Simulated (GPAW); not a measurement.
## Collinear magnetic orders of Fe2 Cu5 Fe2 001 with GPAW

A self-consistent run ends on one state, which hangs on the start. Several orders of Fe2 Cu5 Fe2 001 are started in GPAW and their energies compared.

Method: PBE; plane waves with GPAW's PAW setups, scalar-relativistic, in GPAW 26.7.0.

### 1. The structure

The cell holds 9 atoms: 4 Fe and 5 Cu. Its edges and angles: a = 2.556 Å, b = 2.556 Å, c = 26.447 Å, α = 90.0°, β = 90.0°, γ = 90.0°. ideal sites on the substrate's mesh, layer spacings from atomic volumes, unrelaxed, 12 A of vacuum. Vacuum lies along c.

### 2. Order 1, typed as ferro ++++

Parallel moments need no larger cell; this start tests for a ferromagnetic state only.

Input file order1.py:

```python
import json
import numpy as np
from ase import Atoms
from ase.parallel import paropen, parprint
from gpaw import GPAW

atoms = Atoms(['Fe', 'Fe', 'Cu', 'Cu', 'Cu', 'Cu', 'Cu', 'Fe', 'Fe'],
    cell=[[2.556191, 0.0, 0.0],
         [0.0, 2.556191, 0.0],
         [0.0, 0.0, 26.4473]],
    scaled_positions=[[0.0, 0.0, 0.226867],
         [0.5, 0.5, 0.29515],
         [0.0, 0.0, 0.363433],
         [0.5, 0.5, 0.431717],
         [0.0, 0.0, 0.5],
         [0.5, 0.5, 0.568283],
         [0.0, 0.0, 0.636567],
         [0.5, 0.5, 0.70485],
         [0.0, 0.0, 0.773133]],
    pbc=True,
    magmoms=[2.6, 2.6, 0.0, 0.0, 0.0, 0.0, 0.0, 2.6, 2.6])
atoms.calc = GPAW(mode={'name': 'pw', 'ecut': 450},
    xc='PBE',
    kpts={'size': (20, 20, 1), 'gamma': True},
    occupations={'name': 'fermi-dirac', 'width': 0.05},
    convergence={'density': 1e-05, 'energy': 1e-05},
    maxiter=250,
    mixer={'name': 'pulay', 'beta': 0.03, 'nmaxold': 8, 'weight': 100},
    symmetry={'tolerance': 1e-4},
    txt='order1.txt')
e = atoms.get_potential_energy(force_consistent=True)
res = {'free_energy': e, 'energy_sigma0': atoms.get_potential_energy(), 'fermi_energy': atoms.calc.get_fermi_level()}
res['moments'] = atoms.get_magnetic_moments().tolist()
res['total'] = atoms.get_magnetic_moment()
parprint('site moments (muB):', np.round(res['moments'], 3))
parprint(f"total moment: {res['total']:.3f} muB")
parprint(f'free energy: {e:.6f} eV')
atoms.calc.write('order1.gpw')
with paropen('results.json', 'w') as f:
    json.dump(res, f)
```

Run with:

```bash
$ OMP_NUM_THREADS=1 mpirun -n 8 gpaw python order1.py > order1.log
```

Numbers of over 12 decimals in the logs are rounded to 6 here.

Output:

```text
site moments (muB): [ 2.796  2.596  0.067 -0.006  0.    -0.006  0.067  2.596  2.796]
total moment: 11.080 muB
free energy: -51.589250 eV

--- order1.txt ---
Input parameters:
  mode=PW(ecut=450),
  convergence={'density': 1e-05, 'energy': 1e-05},
  kpts=MonkhorstPack(size=(20, 20, 1), gamma=True),
  maxiter=250,
  mixer=Pulay(name='pulay', nmaxold=8, beta=0.03, weight=100, sigma=0.015, g_ss=None),
  occupations=Occupations(name='fermi-dirac', width=0.05),
  symmetry=Symmetry(tolerance=0.0001),
  xc=XC(name='PBE')

Diagonalizing LCAO Hamiltonian
Converting LCAO to pw mode
   .-----.
  /|     |
 * |     |
 | |     |
 | |     |
 | |     |
 | |     |
 | |     |
 | |     |
 Fe|     |
 | | Fe  |
 | |     |
 | |     |
 | |     |
 Cu|     |
 | | Cu  |
 | |     |
 | |     |
 Cu|     |
 | | Cu  |
 | |     |
 | |     |
 Cu|     |
 | |     |
 | | Fe  |
 | |     |
 | |     |
 Fe|     |
 | |     |
 | |     |
 | |     |
 | |     |
 | .-----.
 |/     /
 *-----*

Atoms  # Å, Bohr magnetons
|   | symbol |        x |        y |         z |    initial magnetic moments |
|---|--------|----------|----------|-----------|-----------------------------|
| 0 |     Fe | 0.000000 | 0.000000 |  6.000020 | ( 0.0000,  0.0000,  2.6000) |
| 1 |     Fe | 1.278096 | 1.278096 |  7.805921 | ( 0.0000,  0.0000,  2.6000) |
| 2 |     Cu | 0.000000 | 0.000000 |  9.611822 | ( 0.0000,  0.0000,  0.0000) |
| 3 |     Cu | 1.278096 | 1.278096 | 11.417749 | ( 0.0000,  0.0000,  0.0000) |
| 4 |     Cu | 0.000000 | 0.000000 | 13.223650 | ( 0.0000,  0.0000,  0.0000) |
| 5 |     Cu | 1.278096 | 1.278096 | 15.029551 | ( 0.0000,  0.0000,  0.0000) |
| 6 |     Cu | 0.000000 | 0.000000 | 16.835478 | ( 0.0000,  0.0000,  0.0000) |
| 7 |     Fe | 1.278096 | 1.278096 | 18.641379 | ( 0.0000,  0.0000,  2.6000) |
| 8 |     Fe | 0.000000 | 0.000000 | 20.447280 | ( 0.0000,  0.0000,  2.6000) |

Unit cell  # Å
| periodic |        x |        y |         z |   lengths |    angles |
|----------|----------|----------|-----------|-----------|-----------|
|      yes | 2.556191 | 0.000000 |  0.000000 |  2.556191 | 90.000000 |
|      yes | 0.000000 | 2.556191 |  0.000000 |  2.556191 | 90.000000 |
|      yes | 0.000000 | 0.000000 | 26.447300 | 26.447300 | 90.000000 |

Number of symmetries: 16

BZ-sampling:
  Number of BZ points: 400
  Number of IBZ points: 66

  Monkhorst-Pack size: [20, 20, 1]
  Monkhorst-Pack shift: [0.025, 0.025, 0.0]

K-points  # in reciprocal-cell coordinates
|     |                                coordinates |     weight |
|-----|--------------------------------------------|------------|
|   0 | ( -0.00000000,  -0.00000000,   0.00000000) | 0.00250000 |
|   1 | (  0.05000000,  -0.00000000,   0.00000000) | 0.01000000 |
|   2 | (  0.05000000,   0.05000000,   0.00000000) | 0.01000000 |
|   3 | (  0.10000000,  -0.00000000,   0.00000000) | 0.01000000 |
|   4 | (  0.10000000,   0.05000000,   0.00000000) | 0.02000000 |
|   5 | (  0.10000000,   0.10000000,   0.00000000) | 0.01000000 |
|   6 | (  0.15000000,  -0.00000000,   0.00000000) | 0.01000000 |
|   7 | (  0.15000000,   0.05000000,   0.00000000) | 0.02000000 |
|   8 | (  0.15000000,   0.10000000,   0.00000000) | 0.02000000 |
|   9 | (  0.15000000,   0.15000000,   0.00000000) | 0.01000000 |
| ... |                                            |            |
|  65 | (  0.50000000,   0.50000000,   0.00000000) | 0.00250000 |

Plane wave coefficients: 3793
Cutoff: 450.000000 eV

Spin-components: 2 (collinear spins)
Bands:           63
Projectors:      54
Spin-degeneracy: 1
Datatype:        complex128

Parallelization:
  kpt:    8
  domain: 1
  band:   1

Density:
  Valence electrons: 87.0
  Components: 2
  Grid points: [ 14  14 135]
  Charge: 0.0  # |e|

Potential:
  Grid points: [ 14  14 135]

species:
  Fe:
    name:    Iron
    Z:       26.0
    valence: 8
    core:    18
    charge:  0.0  # [|e|]
    compensation charges:
      type: gauss
      rc: 0.33  # [Å]
      lmax: 2
    cutoffs:
      filter: 2.06  # [Å]
      core: 2.67  # [Å]
    projectors
    | kind |    occ | energy [eV] | rcut [Å] |
    |------|--------|-------------|----------|
    |   4s |  2.000 |      -5.291 |    1.164 |
    |   4p |  0.000 |      -1.326 |    1.058 |
    |   3d |  6.000 |      -7.505 |    1.058 |
    |    s |        |      21.920 |    1.164 |
    |    p |        |      25.885 |    1.058 |
    |    d |        |      19.706 |    1.058 |

    Using partial waves for Fe as LCAO basis

  Cu:
    name:    Copper
    Z:       29.0
    valence: 11
    core:    18
    charge:  0.0  # [|e|]
    compensation charges:
      type: gauss
      rc: 0.33  # [Å]
      lmax: 2
    cutoffs:
      filter: 2.06  # [Å]
      core: 2.43  # [Å]
    projectors
    | kind |    occ | energy [eV] | rcut [Å] |
    |------|--------|-------------|----------|
    |   4s |  1.000 |      -4.609 |    1.164 |
    |   4p |  0.000 |      -0.698 |    1.164 |
    |   3d | 10.000 |      -5.039 |    1.058 |
    |    s |        |      22.603 |    1.164 |
    |    p |        |      26.513 |    1.164 |
    |    d |        |      22.172 |    1.058 |

    Using partial waves for Cu as LCAO basis

Reference energy: -363585.077605  # eV

eigensolver:
  PPCG
  Converge bands: occupied
  niter=2

density mixing:
  Pulay-Mixer
  Linear mixing parameters: 0.03
  Old densities: 8
  Fourier metric: weight=100, sigma=0.015

occupation numbers:
  Fermi-Dirac:
    width: 0.0500  # eV

poisson solver:
  ecut: 3600.000000  # eV

xc functional:
  name: PBE with 2 nearest neighbor stencil

convergence criteria:
- Maximum integral of absolute [dens]ity change: 1e-05 electrons / valence electron
- Maximum [total energy] change in last 3 cyles: 1e-05 eV / valence electron
- Maximum integral of absolute [eigenst]ate change: 4e-08 eV^2 / valence electron
maximum number of iterations: 250

SCF iterations
|iter     |      energy | eigst |  dens |  magmom |
|---------|-------------|-------|-------|---------|
|iter:   1|       0s |  -88.304503 | +0.37 |       | +10.4162|
|iter:   2|       6s | -202.581151 | +1.16 | -0.33 | +10.1369|
|iter:   3|      13s |  -64.158405 | -0.16 | -0.37 | +10.0646|
|iter:   4|      19s |  -54.698176 | -1.19 | -0.82 | +10.1332|
|iter:   5|      25s |  -55.759482 | -2.21 | -0.97 | +10.1238|
|iter:   6|      32s |  -57.169457 | -0.80 | -0.93 | +10.2928|
|iter:   7|      38s |  -57.280457 | -2.54 | -0.71 | +10.2933|
|iter:   8|      45s |  -57.313955 | -3.61 | -0.71 | +10.2935|
|iter:   9|      51s |  -57.555899 | -3.32 | -0.71 | +10.2943|
|iter:  10|      57s |  -52.336474 | -1.05 | -0.70 | +10.2119|
[... 34 iterations left out ...]
|iter:  45|     265s |  -51.563928c| -7.89c| -4.34 | +11.0806|
|iter:  46|     268s |  -51.563929c| -8.16c| -4.40 | +11.0805|
|iter:  47|     271s |  -51.563929c| -7.93c| -4.45 | +11.0803|
|iter:  48|     276s |  -51.563932c| -7.83c| -4.56 | +11.0806|
|iter:  49|     279s |  -51.563932c| -8.21c| -4.78 | +11.0805|
|iter:  50|     282s |  -51.563932c| -8.74c| -4.80 | +11.0805|
|iter:  51|     285s |  -51.563933c| -8.48c| -4.84 | +11.0805|
|iter:  52|     288s |  -51.563933c| -8.92c| -4.97 | +11.0806|
|iter:  53|     291s |  -51.563933c| -9.18c| -4.99 | +11.0805|
|iter:  54|     294s |  -51.563933c| -9.40c| -5.03c| +11.0805|

Converged in 54 steps
Energy contributions relative to reference atoms: (reference = -363585.077605)

Energy contributions:
  Kinetic:         -28.070354
  Coulomb:          20.410316
  Zero:              1.225644
  External:          0.000000
  Xc:              -45.104222
  Entropy:          -0.050633
  Spinorbit:         0.000000
  ----------------------------
  Free energy:     -51.589250
  Extrapolated:    -51.563933

dipole moment: (-29.210482, -29.210482, -0.000543)  # |e|*Ang

Total magnetic moment: (0.000000, 0.000000, 11.080467)

Local magnetic moments
|        x |        y |         z |
|----------|----------|-----------|
| 0.000000 | 0.000000 |  2.796302 |  # Fe   0
| 0.000000 | 0.000000 |  2.595872 |  # Fe   1
| 0.000000 | 0.000000 |  0.067146 |  # Cu   2
| 0.000000 | 0.000000 | -0.006189 |  # Cu   3
| 0.000000 | 0.000000 |  0.000334 |  # Cu   4
| 0.000000 | 0.000000 | -0.006189 |  # Cu   5
| 0.000000 | 0.000000 |  0.067146 |  # Cu   6
| 0.000000 | 0.000000 |  2.595872 |  # Fe   7
| 0.000000 | 0.000000 |  2.796302 |  # Fe   8

Fermi level: 3.844
Eigenvalues  # (at kpt = [-0.000, -0.000, 0.000])
| band index |      eig [eV] | occ [0-1] |      eig [eV] | occ [0-1] |
|------------|---------------|-----------|---------------|-----------|
|          0 |        -5.375 |     1.000 |        -5.365 |     1.000 |
|        ... |               |           |               |           |
|         38 |         1.892 |     1.000 |         3.869 |     0.378 |
|         39 |         1.960 |     1.000 |         4.219 |     0.001 |
|         40 |         2.128 |     1.000 |         4.315 |     0.000 |
|         41 |         2.184 |     1.000 |         4.315 |     0.000 |
|         42 |         2.184 |     1.000 |         4.316 |     0.000 |
|         43 |         2.321 |     1.000 |         4.316 |     0.000 |
|         44 |         2.450 |     1.000 |         4.639 |     0.000 |
|         45 |         2.450 |     1.000 |         4.961 |     0.000 |
|         46 |         2.829 |     1.000 |         5.399 |     0.000 |
|         47 |         2.829 |     1.000 |         5.612 |     0.000 |
|         48 |         2.835 |     1.000 |         5.612 |     0.000 |
|         49 |         2.835 |     1.000 |         5.662 |     0.000 |
|         50 |         2.850 |     1.000 |         5.662 |     0.000 |
|         51 |         2.850 |     1.000 |         5.663 |     0.000 |
|         52 |         3.369 |     1.000 |         5.663 |     0.000 |
|        ... |               |           |               |           |
|         62 |        17.205 |     0.000 |        17.248 |     0.000 |

No gap
No difference between direct/indirect transitions
```

Elapsed: 5.1 min, on 8 MPI ranks of Arm Neoverse V2, shared host; peak memory 2.3 GiB; 41 min of CPU time.

Spin moment in the augmentation sphere by atom:

```csv
atom,spin moment in the augmentation sphere (μB)
Fe1,2.80
Fe2,2.60
Cu3,0.07
Cu4,-0.01
Cu5,0.00
Cu6,-0.01
Cu7,0.07
Fe8,2.60
Fe9,2.80
```

This step gave:

```
magnetization : 11.08 μB
final state   : ferromagnetic
```

After 54 cycles the largest moment stands at 2.80 μB.

(Part 1 of 2 ends here.)

[Logs and program files are shortened in this print: banners, set-up blocks, solver, clock and traceback lines can be left out without a mark of their own.]

[Logs are printed without paths, hosts, clocks, repeated set-up lines and the standing remarks that a program may print on its own settings, such as how far it seeks lower states.]

[Hosts, paths, dates, database ids (printed as entryN), source tags and the programs' standing remarks are cut or masked in the printed files.]

[Where a cell is said to come from a database of computed structures, the database is the Materials Project.]
